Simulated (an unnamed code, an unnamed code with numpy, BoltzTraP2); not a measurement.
```xyz
4
Lattice="2.189 1.264 7.220 -2.189 1.264 7.220 0.000 -2.527 7.220" Properties=species:S:1:pos:R:3 pbc="T T T" subject="Sr2TeS (invented, alpha-NaFeO2 type): polar coupling, polarons and model mobilities" method="DFT LDA, scalar-relativistic, plane waves, PAW" program="unnamed code and the unnamed code with numpy post-processing" settings_of_one_run="cutoff 420 eV, 9×9×9 k-mesh, fixed occupations" cost="3 runs, 6.7 min in all on 2 threads of Intel Xeon 6975P-C (Granite Rapids), shared host (the runs of this entry)" notes="The structure was built from a prototype and need not be the compound’s stable phase. The continuum model cannot tell whether a carrier traps itself on a few atoms, as holes do in many halides and oxides. Two models stand side by side: the polaron model dresses the carrier and counts polar modes alone, while the relaxation-time model keeps the bare mass and adds acoustic and impurity scattering, so their mobilities need not agree. Hellwarth’s formula also reads low where kT is well under the phonon energy, by about 3kT/2ħω. These are closed-form models on parabolic, isotropic bands, good for trends. They leave out intervalley, optical deformation and piezoelectric scattering, so where polar coupling is weak the mobilities can be several times too high, for holes up to ten times. Semilocal functionals usually give gaps that are too small, and light masses that are too light along with them. Spin–orbit coupling is left out, which can shift and split bands of the heavier elements. The structure was built on a prototype and is not known to exist; its stability against other structures was not tested." electron_polaron="α = 1.24, binding 36.2 meV, Hellwarth mobility (polar modes) 67.4 cm²/Vs at 300 K" hole_polaron="α = 1.5, binding 43.7 meV, Hellwarth mobility (polar modes) 29.8 cm²/Vs at 300 K" electron_mobility_model_300_k_1e17_cm_minus3="91 cm²/Vs" hole_mobility_model_300_k_1e17_cm_minus3="42.1 cm²/Vs" electron_hydrogenic_level="34.1 meV, effective-mass donor or acceptor, conductivity mass and static constant" electron_bohr_radius="17.8 Å" hole_hydrogenic_level="61.1 meV, effective-mass donor or acceptor, conductivity mass and static constant" hole_bohr_radius="9.94 Å" froehlich_estimate_of_the_gap_shift="-78 meV, zero-point, weak-coupling estimate" wannier_exciton_binding="88.8, 21.9 meV, with eps_inf and with eps_static"
S     2.189    1.264    7.220
Te    0.000    0.000   10.831
Sr    0.000    0.000    5.590
Sr    0.000    0.000   16.071
```

[Launcher and loader lines and one remark on files are left out of these logs.]

[Logs are printed without paths, hosts, clocks, repeated set-up lines and the standing remarks that a program may print on its own settings, such as how far it seeks lower states.]

[Hosts, paths, dates, database ids (printed as entryN), source tags and the programs' standing remarks are cut or masked in the printed files.]
